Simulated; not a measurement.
**Changed inputs in constrained RPA: VSe2 (1H sheet)**

Wanted: the sensitivity and cost of U and J for VSe2 (1H sheet).

Method: constrained RPA on PBE, plane waves, PAW.

### 1. Set-up

The cell holds 3 atoms: 1 V and 2 Se. Its edges and angles: a = 3.323 Å, b = 3.323 Å, c = 30.368 Å, α = 90.0°, β = 90.0°, γ = 120.0°. Vacuum lies along c.

The structure was relaxed with PBE. The structure was generated from a model, not taken from a measurement. The runs that relaxed it are not among those shown. The program's search for lower electronic states was switched off, so nothing shows that the state found is the lowest. The default PAW set here is soft_2. Its files were made with PBE. The Coulomb interaction is cut off across the vacuum.

### 2. Base: V d, bands v1 to c4, 6×6×1 mesh, medium accuracy

Constrained RPA screens the interaction with every transition except those inside the target bands, which a later many-body model would treat itself.

Contents of input.yaml:

```yaml
crystal:
  lattice:
    - [-2.87796222, 1.66159226, 0.0]
    - [0.0, -3.32318453, 0.0]
    - [0.0, 0.0, 30.36808379]
  atoms:
    - { symbol: V, position: [0.0, 0.0, 0.3120989803] }
    - { symbol: Se, position: [0.3333333333, 0.6666666667, 0.364485611] }
    - { symbol: Se, position: [0.3333333333, 0.6666666667, 0.2597123495] }
  periodic: [true, true, false]
kpoints:
  mp_grid: { grid: [12, 12, 1] }
hamiltonian:
  xc: pbe
scf:
  occupations: { method: gaussian, width: 0.08 }
  n_extra_bands: 19
  max_iter: 150
  lower_state_search: "off"
output:
  crpa:
    kmesh: [6, 6, 1]
    target_bands: [v1, c4]
    projections: [{ species: V, l: d, shell: 3 }]
  local_orbitals:
    kmesh: [12, 12, 1]
    orbitals: [{ species: V, l: d, shell: 3 }]
    window: { bands: [v1, c4] }
    seedname: lo
```

On the command line:

```sh
$ dft run input.yaml --threads 4 --pin off --max-ram 14745MiB --backend cpu --events-out ev --progress --plain --runs-dir out
```

Numbers of over 12 decimals in the logs are rounded to 6 here.

Log:

```text
scf.n_extra_bands = 19 over 23 filled bands (N_el = 45.0): the run solves 42 bands
Engine: dft, aarch64-unknown-linux-gnu
Pseudopotentials: kind: paw
Pseudopotential: V, paw, valence charge 13, recommended cutoff 420 eV (normal), V.paw
Pseudopotential: Se, paw, valence charge 16, recommended cutoff 420 eV (normal), Se.paw
Functional definition: PBE
  parameter kappa = 0.804
  parameter beta = 0.066725
  exchange = pbe_x(kappa = kappa, mu = beta*pi^2/3)
  correlation = pbe_c(beta = beta)
Crystal: 3 atoms, lattice volume = 290.440 Å³
Basis set: ecut = 420 eV, 5777 PW (Γ)
Bands: 42, of which v1, the nominal top of the filled ones, is band 23 counted from 1 (22 counted from 0)
Symmetry: 12 space group operations
Space group: P-6m2 (ITA 187), of the structure as read, at distance tolerance 6.6e-5 Å
k-points: 19 of 144 (time reversal used)
Non-local potential: V, projectors of the file, l = 0: 3, l = 1: 2, l = 2: 3, l = 3: 1
Non-local potential: Se, projectors of the file, l = 0: 2, l = 1: 2, l = 2: 3, l = 3: 1
PAW form: soft (Blöchl's): semilocal exchange-correlation on the pseudo side does not see the compensation charge
PAW one-centre angular grid: V, 590 points (default); XC on 64 Gauss nodes
PAW one-centre angular grid: Se, 590 points (default); XC on 64 Gauss nodes
Initial density: superposition of atomic densities (neutral atoms: chi_scale 0, normalization atom), corrected by the library's trained network
Initial wavefunctions: pseudopotential atomic-orbital guess
Functional: x = pbe(κ = 0.804, μ = 0.219515), c = pbe(β = 0.066725)
SCF iter   1: F=—  HF=-13852.629153 eV  |F-HF|=—  |Δ(HF+E_count)|=         —  Δρ=2.60e-3  dr2=1.77e-2  ethr=1.77e-3  ⟨swp⟩=10.6  Hψ=5128  notcnv=0  defer=110
preconditioner: auto → LDOS  [insulator: Δε(μ)=0.098 eV  Ē_g=12.512 eV  σ=0.080 eV  W_gap=0.61  n_scr=18 (ndim 8)  ℏωp=9.0 eV  f_vac=0.770  D(μ)=3.74/eV (n_scr^D=14)  ε∞_Penn≈1.5  β→1.0]
SCF iter   2: F=—  HF=-13852.628139 eV  |F-HF|=—  |Δ(HF+E_count)|=   1.01e-3  Δρ=1.58e-3  dr2=6.51e-3  ethr=3.94e-5  ⟨swp⟩=3.1  Hψ=1635  notcnv=0  defer=282
SCF iter   3: F=—  HF=-13852.627181 eV  |F-HF|=—  |Δ(HF+E_count)|=   9.58e-4  Δρ=3.13e-4  dr2=2.37e-4  ethr=1.45e-5  ⟨swp⟩=3.3  Hψ=965  notcnv=0  defer=282
SCF iter   4: F=—  HF=-13852.627258 eV  |F-HF|=—  |Δ(HF+E_count)|=   7.66e-5  Δρ=5.64e-5  dr2=1.07e-5  ethr=5.27e-7  ⟨swp⟩=3.2  Hψ=906  notcnv=0  defer=282
SCF iter   5: F=—  HF=-13852.627269 eV  |F-HF|=—  |Δ(HF+E_count)|=   1.10e-5  Δρ=1.43e-5  dr2=1.33e-6  ethr=2.38e-8  ⟨swp⟩=3.2  Hψ=909  notcnv=0  defer=282
SCF iter   6: F=-13852.627269 eV  HF=-13852.627269 eV  |F-HF|=5.28e-8  |Δ(HF+E_count)|=   5.06e-7  Δρ=4.82e-6  dr2=7.17e-8  ethr=2.22e-10  ⟨swp⟩=18.8  Hψ=6538  notcnv=0
SCF 1 converged in 6 iterations: F = -13852.627269 eV  dr2 = 7.17e-8
[...]
NSCF: frozen V_eff on 22 k-points
NSCF: frozen V_eff on 7 k-points
[...]
cRPA screening: q 1/36
cRPA screening: q 2/36
cRPA screening: q 8/36 (q-point 3)
cRPA screening: q 14/36 (q-point 4)
cRPA screening: q 17/36 (q-point 8)
cRPA screening: q 23/36 (q-point 9)
cRPA screening: q 35/36 (q-point 15)
SCF converged after 6 iterations
Free energy (F): -13852.627269 eV
Harris-Foulkes:  -13852.627269 eV  (|F-HF|=5.28e-8)
Internal energy: -13852.615602 eV  (E = F + TS)
E sigma→0 (E₀):  -13852.621436 eV
Entropy (-TS):   -0.011667 eV (-3.889 meV/atom)
Fermi energy:    -5.454028 eV
--- Per-component energies (eV) ---
  E_band       = -1628.354995
  E_kinetic    = 573.060859
  E_local      = -119759.392468  (includes V_loc(G=0)·N_el)
  E_nonlocal   = -1237.138090
  E_hartree    = 59458.285676
  E_xc         = -339.035094
  E_vxc        = -361.919007  (∫ρ·V_xc dr)
  E_paw        = -4935.123960  (= ΣΔE_a)
  E_vpaw       = 240.436566  (= ΣTr[D̂ρ^β])
  E_aug_tail   = -0.000887  (compensation charges beyond the density's cutoff)
  E_ewald      = 52386.728361
  E_smearing   = -0.011667  (= −TS)
  E_closure    = -0.000000  (closes the sum)
  Σ components = -13852.627269   (vs F -13852.627269, Δ=0.00e0)
--- Band table (eV; the first three rows and the last of 19) ---
  k-point 0: bands = [... 19 lower, -6.8919, -6.0601, -6.0601, -5.0616, -2.6942, -2.6942, -2.5215, -2.5215, ... 15 higher]
  k-point 1: bands = [... 19 lower, -6.8423, -6.1867, -6.0802, -5.0955, -3.0015, -2.8955, -2.6706, -2.6170, ... 15 higher]
  k-point 2: bands = [... 19 lower, -6.7050, -6.4957, -6.2556, -5.2437, -3.4378, -3.3620, -3.0296, -2.4460, ... 15 higher]
  k-point 18: bands = [... 19 lower, -8.5380, -8.3836, -6.7682, -5.0584, -4.2356, -3.2056, -3.1741, -2.0216, ... 15 higher]
  the weakly bound empty levels are not read free of the cell's end (no_gap_told)
--- cRPA (band scheme, projected local orbitals): target bands 23..27 (1-based), 5 Wannier function(s), 6×6×1 mesh, 54 bands' worth read of 59 solved, ecut_chi 136.0 eV, v(q+G=0) probe_charge, pair densities all_electron ---
  χ-basis size per q: N_G = 1023..1065
  window electrons = 1.0000, filled by tetrahedron_uncorrected; constrained ε̄⁻¹(q = 0, 0) head = 0.505994; min gauge Gram eig = 0.3244
  Kanamori averages over each shell's own Wannier functions (sites counted from 0, functions from 1):
    Site 0, 3D, 5 of 5 d orbitals (Wannier functions 1, 2, 3, 4, 5; wannier90's mr 1, 2, 3, 4, 5):
      screened: U = 2.1640 eV, U' = 1.6169 eV, J = 0.2505 eV
      screened d-shell averages: U_bar = F0 = 1.7263 eV, J_bar = 0.3599 eV
      screened, to within: U = 4.0e-3 eV, U' = 4.0e-3 eV, J = 5.0e-4 eV
      screened d-shell averages, to within: U_bar = 3.0e-3 eV, J_bar = 7.4e-4 eV
      bare: V = 12.3754 eV, V' = 11.4769 eV, J = 0.3851 eV
      bare d-shell averages: V_bar = F0 = 11.6566 eV, J_bar = 0.5648 eV
  Hermiticity witness max|P − P†| over intra, direct and exchange elements: 2.13e-14 eV (screened), 1.78e-15 eV (bare)
  Reality witness max|Im| over intra, direct and exchange elements: 1.69e-9 eV (screened), 1.32e-11 eV (bare)
```

Run time: 4.6 min. Hardware: 4 threads of Arm Neoverse V1, shared host; peak memory 1.9 GiB; 18 min of CPU time.

The column dr2 measures how far the density is from self-consistency, as an energy; F and HF (Harris–Foulkes) agree once it is small.

Numbers from this step:

```yaml
u: 2.164 eV
u_prime_inter_orbital: 1.617 eV
j: 0.2505 eV
bare_v: 12.38 eV
bare_j: 0.3851 eV
stated_bound_on_u: 0.003944 eV
u_over_bare_v: 0.1749
electrons_in_the_window: 1.0000
head_of_the_constrained_inverse_dielectric_matrix: 0.5060
least_eigenvalue_of_the_projection_s_overlap: 0.3244
target_functions: 5
bands_in_the_sums: 54
r_m_s_miss_of_the_model_bands: 0.003699 eV
width_of_the_target_bands: 3.758 eV
weight_of_the_projected_orbitals_in_the_window: 0.6430
```

On the V d shell, screening brings the on-site interaction from 12.4 eV down to U = 2.16 eV.

### 3. Changed: 9×9×1 mesh

Edit input.yaml of step 2 so:

```diff
@@ -21,9 +21,4 @@
   crpa:
-    kmesh: [6, 6, 1]
+    kmesh: [9, 9, 1]
     target_bands: [v1, c4]
     projections: [{ species: V, l: d, shell: 3 }]
-  local_orbitals:
-    kmesh: [12, 12, 1]
-    orbitals: [{ species: V, l: d, shell: 3 }]
-    window: { bands: [v1, c4] }
-    seedname: lo
```

Log:

```text
[...]
Crystal: 3 atoms, lattice volume = 290.440 Å³
Basis set: ecut = 420 eV, 5777 PW (Γ)
Bands: 42, of which v1, the nominal top of the filled ones, is band 23 counted from 1 (22 counted from 0)
Symmetry: 12 space group operations
[...]
k-points: 19 of 144 (time reversal used)
[...]
SCF iter   1: F=—  HF=-13852.629153 eV  |F-HF|=—  |Δ(HF+E_count)|=         —  Δρ=2.60e-3  dr2=1.77e-2  ethr=1.77e-3  ⟨swp⟩=10.6  Hψ=5128  notcnv=0  defer=110
[...]
SCF iter   6: F=-13852.627269 eV  HF=-13852.627269 eV  |F-HF|=5.28e-8  |Δ(HF+E_count)|=   5.06e-7  Δρ=4.82e-6  dr2=7.17e-8  ethr=2.22e-10  ⟨swp⟩=18.8  Hψ=6538  notcnv=0
SCF 1 converged in 6 iterations: F = -13852.627269 eV  dr2 = 7.17e-8
[...]
NSCF: frozen V_eff on 12 k-points
[...]
cRPA screening: q 1/81
cRPA screening: q 2/81
cRPA screening: q 8/81 (q-point 3)
cRPA screening: q 14/81 (q-point 4)
[...]
--- Band table (eV; the first three rows and the last of 19) ---
  k-point 0: bands = [... 19 lower, -6.8919, -6.0601, -6.0601, -5.0616, -2.6942, -2.6942, -2.5215, -2.5215, ... 15 higher]
  k-point 1: bands = [... 19 lower, -6.8423, -6.1867, -6.0802, -5.0955, -3.0015, -2.8955, -2.6706, -2.6170, ... 15 higher]
  k-point 2: bands = [... 19 lower, -6.7050, -6.4957, -6.2556, -5.2437, -3.4378, -3.3620, -3.0296, -2.4460, ... 15 higher]
  k-point 18: bands = [... 19 lower, -8.5380, -8.3836, -6.7682, -5.0584, -4.2356, -3.2056, -3.1741, -2.0216, ... 15 higher]
  the weakly bound empty levels are not read free of the cell's end (no_gap_told)
[...]
χ-basis size per q: N_G = 1029..1065
[...]
screened: U = 2.1746 eV, U' = 1.6304 eV, J = 0.2496 eV
      screened d-shell averages: U_bar = F0 = 1.7392 eV, J_bar = 0.3585 eV
      screened, to within: U = 4.0e-3 eV, U' = 4.0e-3 eV, J = 4.9e-4 eV
      screened d-shell averages, to within: U_bar = 3.1e-3 eV, J_bar = 7.1e-4 eV
      bare: V = 12.3148 eV, V' = 11.4214 eV, J = 0.3838 eV
      bare d-shell averages: V_bar = F0 = 11.6000 eV, J_bar = 0.5624 eV
[...]
[key lines of the parts left out:]
SCF converged after 6 iterations
Free energy (F): -13852.627269 eV
Fermi energy:    -5.454028 eV
```

It took 21 min on 4 threads; peak memory 2.2 GiB.

Numbers from this step:

```
U                                                 : 2.175 eV
U prime (inter-orbital)                           : 1.630 eV
J                                                 : 0.2496 eV
bare V                                            : 12.31 eV
bare J                                            : 0.3838 eV
stated bound on U                                 : 0.003944 eV
U over bare V                                     : 0.1766
electrons in the window                           : 1.0000
head of the constrained inverse dielectric matrix : 0.5295
least eigenvalue of the projection's overlap      : 0.3244
target functions                                  : 5
bands in the sums                                 : 54
width of the target bands                         : 3.758 eV
weight of the projected orbitals in the window    : 0.6430
```

On the V d shell, screening brings the on-site interaction from 12.3 eV down to U = 2.17 eV.

### 4. Changed: 3×3×1 mesh

Edit input.yaml of step 3 so:

```diff
@@ -21,3 +21,3 @@
   crpa:
-    kmesh: [9, 9, 1]
+    kmesh: [3, 3, 1]
     target_bands: [v1, c4]
```

Log:

```text
[...]
Crystal: 3 atoms, lattice volume = 290.440 Å³
Basis set: ecut = 420 eV, 5777 PW (Γ)
Bands: 42, of which v1, the nominal top of the filled ones, is band 23 counted from 1 (22 counted from 0)
Symmetry: 12 space group operations
[...]
k-points: 19 of 144 (time reversal used)
[...]
χ-basis size per q: N_G = 1048..1065
[...]
screened: U = 1.8358 eV, U' = 1.2986 eV, J = 0.2400 eV
      screened d-shell averages: U_bar = F0 = 1.4060 eV, J_bar = 0.3475 eV
      screened, to within: U = 3.5e-3 eV, U' = 3.5e-3 eV, J = 5.6e-4 eV
      screened d-shell averages, to within: U_bar = 2.5e-3 eV, J_bar = 8.3e-4 eV
      bare: V = 12.4095 eV, V' = 11.4938 eV, J = 0.3786 eV
      bare d-shell averages: V_bar = F0 = 11.6769 eV, J_bar = 0.5617 eV
[...]
[key lines of the parts left out:]
SCF converged after 6 iterations
Free energy (F): -13852.627269 eV
Fermi energy:    -5.454028 eV
```

It took 85 s on 4 threads; peak memory 1.7 GiB.

This step gave:

```
U                                                 : 1.836 eV
U prime (inter-orbital)                           : 1.299 eV
J                                                 : 0.2400 eV
bare V                                            : 12.41 eV
bare J                                            : 0.3786 eV
stated bound on U                                 : 0.003498 eV
U over bare V                                     : 0.1479
electrons in the window                           : 1.0000
head of the constrained inverse dielectric matrix : 0.4035
least eigenvalue of the projection's overlap      : 0.3244
target functions                                  : 5
bands in the sums                                 : 54
width of the target bands                         : 3.758 eV
weight of the projected orbitals in the window    : 0.6430
```

On the V d shell, screening brings the on-site interaction from 12.4 eV down to U = 1.84 eV.

### 5. Changed: accuracy high

Edit input.yaml of step 4 so:

```diff
@@ -21,4 +21,5 @@
   crpa:
-    kmesh: [3, 3, 1]
+    kmesh: [6, 6, 1]
     target_bands: [v1, c4]
     projections: [{ species: V, l: d, shell: 3 }]
+    accuracy: high
```

Log:

```text
[...]
Crystal: 3 atoms, lattice volume = 290.440 Å³
Basis set: ecut = 420 eV, 5777 PW (Γ)
Bands: 42, of which v1, the nominal top of the filled ones, is band 23 counted from 1 (22 counted from 0)
Symmetry: 12 space group operations
[...]
k-points: 19 of 144 (time reversal used)
[...]
χ-basis size per q: N_G = 1023..1065
[...]
screened: U = 2.1646 eV, U' = 1.6174 eV, J = 0.2506 eV
      screened d-shell averages: U_bar = F0 = 1.7269 eV, J_bar = 0.3600 eV
      screened, to within: U = 2.9e-4 eV, U' = 2.9e-4 eV, J = 3.7e-5 eV
      screened d-shell averages, to within: U_bar = 2.2e-4 eV, J_bar = 5.5e-5 eV
      bare: V = 12.3754 eV, V' = 11.4769 eV, J = 0.3851 eV
      bare d-shell averages: V_bar = F0 = 11.6566 eV, J_bar = 0.5648 eV
[...]
[key lines of the parts left out:]
SCF converged after 6 iterations
Free energy (F): -13852.627269 eV
Fermi energy:    -5.454028 eV
```

Elapsed: 7.2 min, on 4 threads; peak memory 2 GiB; 28 min of CPU time.

Numbers from this step:

```yaml
u: 2.165 eV
u_prime_inter_orbital: 1.617 eV
j: 0.2506 eV
bare_v: 12.38 eV
bare_j: 0.3851 eV
stated_bound_on_u: 2.84e-4 eV
u_over_bare_v: 0.1749
electrons_in_the_window: 1.0000
head_of_the_constrained_inverse_dielectric_matrix: 0.5060
least_eigenvalue_of_the_projection_s_overlap: 0.3244
target_functions: 5
bands_in_the_sums: 54
width_of_the_target_bands: 3.758 eV
weight_of_the_projected_orbitals_in_the_window: 0.6430
```

On the V d shell, screening brings the on-site interaction from 12.4 eV down to U = 2.16 eV.

### 6. Changed: sums over states on smooth products

Edit input.yaml of step 5 so:

```diff
@@ -24,2 +24,5 @@
     projections: [{ species: V, l: d, shell: 3 }]
-    accuracy: high
+    accuracy: sum_over_states
+    pair_densities: pseudo
+    n_empty_bands: 46
+    ecut_chi: 136
```

Log:

```text
[...]
Crystal: 3 atoms, lattice volume = 290.440 Å³
Basis set: ecut = 420 eV, 5777 PW (Γ)
Bands: 42, of which v1, the nominal top of the filled ones, is band 23 counted from 1 (22 counted from 0)
Symmetry: 12 space group operations
[...]
k-points: 19 of 144 (time reversal used)
[...]
χ-basis size per q: N_G = 1023..1065
[...]
U and J over all bands: no bound (output.crpa.accuracy: sum_over_states); those below are of the sums over the bands read on the sphere of ecut_chi alone
[...]
screened: U = 2.3129 eV, U' = 1.6298 eV, J = 0.3234 eV
      screened d-shell averages: U_bar = F0 = 1.7664 eV, J_bar = 0.4601 eV
      bare: V = 12.3754 eV, V' = 11.4769 eV, J = 0.3851 eV
      bare d-shell averages: V_bar = F0 = 11.6566 eV, J_bar = 0.5648 eV
[...]
[key lines of the parts left out:]
SCF converged after 6 iterations
Free energy (F): -13852.627269 eV
Fermi energy:    -5.454028 eV
```

Run time: 27 s. Hardware: 4 threads; peak memory 0.88 GiB; 1.7 min of CPU time.

This variant gives U = 2.31 eV against 2.16 eV. It is a finite sum over empty states with no bound on its error and stays out of the table below.

[end of part 1 of 2]

[Paths, hosts, dates, memory and timing lines, banners, echoed tables and standing remarks are left out of the program output.]

[Logs are printed without paths, hosts, clocks, repeated set-up lines and the standing remarks that a program may print on its own settings, such as how far it seeks lower states.]

[Runs of the session that timed out or met a known fault of the program may be left out.]

[Hosts, paths, dates, database ids (printed as entryN), source tags and the programs' standing remarks are cut or masked in the printed files.]
